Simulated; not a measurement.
```xyz
3
Lattice="2.781 0.000 0.000 0.000 2.781 0.000 0.000 0.000 31.980" Properties=species:S:1:pos:R:3 subject="Electron–phonon scattering in Ag(100) film of 3 layers" method="DFT PBEsol, scalar-relativistic, plane waves, PAW" program="unnamed code" settings_of_one_run="cutoff 420 eV, 9×9×1 k-mesh, Methfessel-Paxton occupations, smearing width 0.2 eV, 16×16×1 scattering mesh, 3×3×1 q-mesh" cost="7 runs, 14 min in all on 4 threads of Arm Neoverse V1, shared host (the runs of this entry)" notes="Values taken over the cell’s volume include its vacuum. The program’s warnings: eigensolver not converged and symmetry narrowed by fft grid. The resistivity is not converged: the component that moves most changes by 30 % between the two finest meshes at 300 K. The structure is a hand-built model. In the run quoted no mode is imaginary at the wavevectors of the 3×3×1 mesh; another run of the session found or stopped at an imaginary mode. A coarser run stopped at an imaginary mode, so the soft modes hang on the meshes. Only scattering by harmonic phonons counts; impurities, grain boundaries and thermal expansion are left out. The structure was built by hand as an ordered model, and its stability against other phases was not tested." run="PBEsol, q 3×3×1, k 9×9×1, scattering 16×16×1" coupling_constant_lambda="0.153" log_mean_phonon_energy_omega_log="7.71 meV" states_at_the_fermi_level="0.456 states/eV/spin/cell" sheet_resistance_at_300_k="27.1 Ω per square" change_between_its_two_finest_scattering_meshes="λ 10 %, resistivity at 300 K 30 %" time_of_that_run="5.2 min"
Ag    0.000    0.000    5.468
Ag    1.391    1.391    7.545
Ag    0.000    0.000    9.622
```

[Logs are printed without paths, hosts, clocks, repeated set-up lines and the standing remarks that a program may print on its own settings, such as how far it seeks lower states.]

[Hosts, paths, dates, database ids (printed as entryN), source tags and the programs' standing remarks are cut or masked in the printed files.]
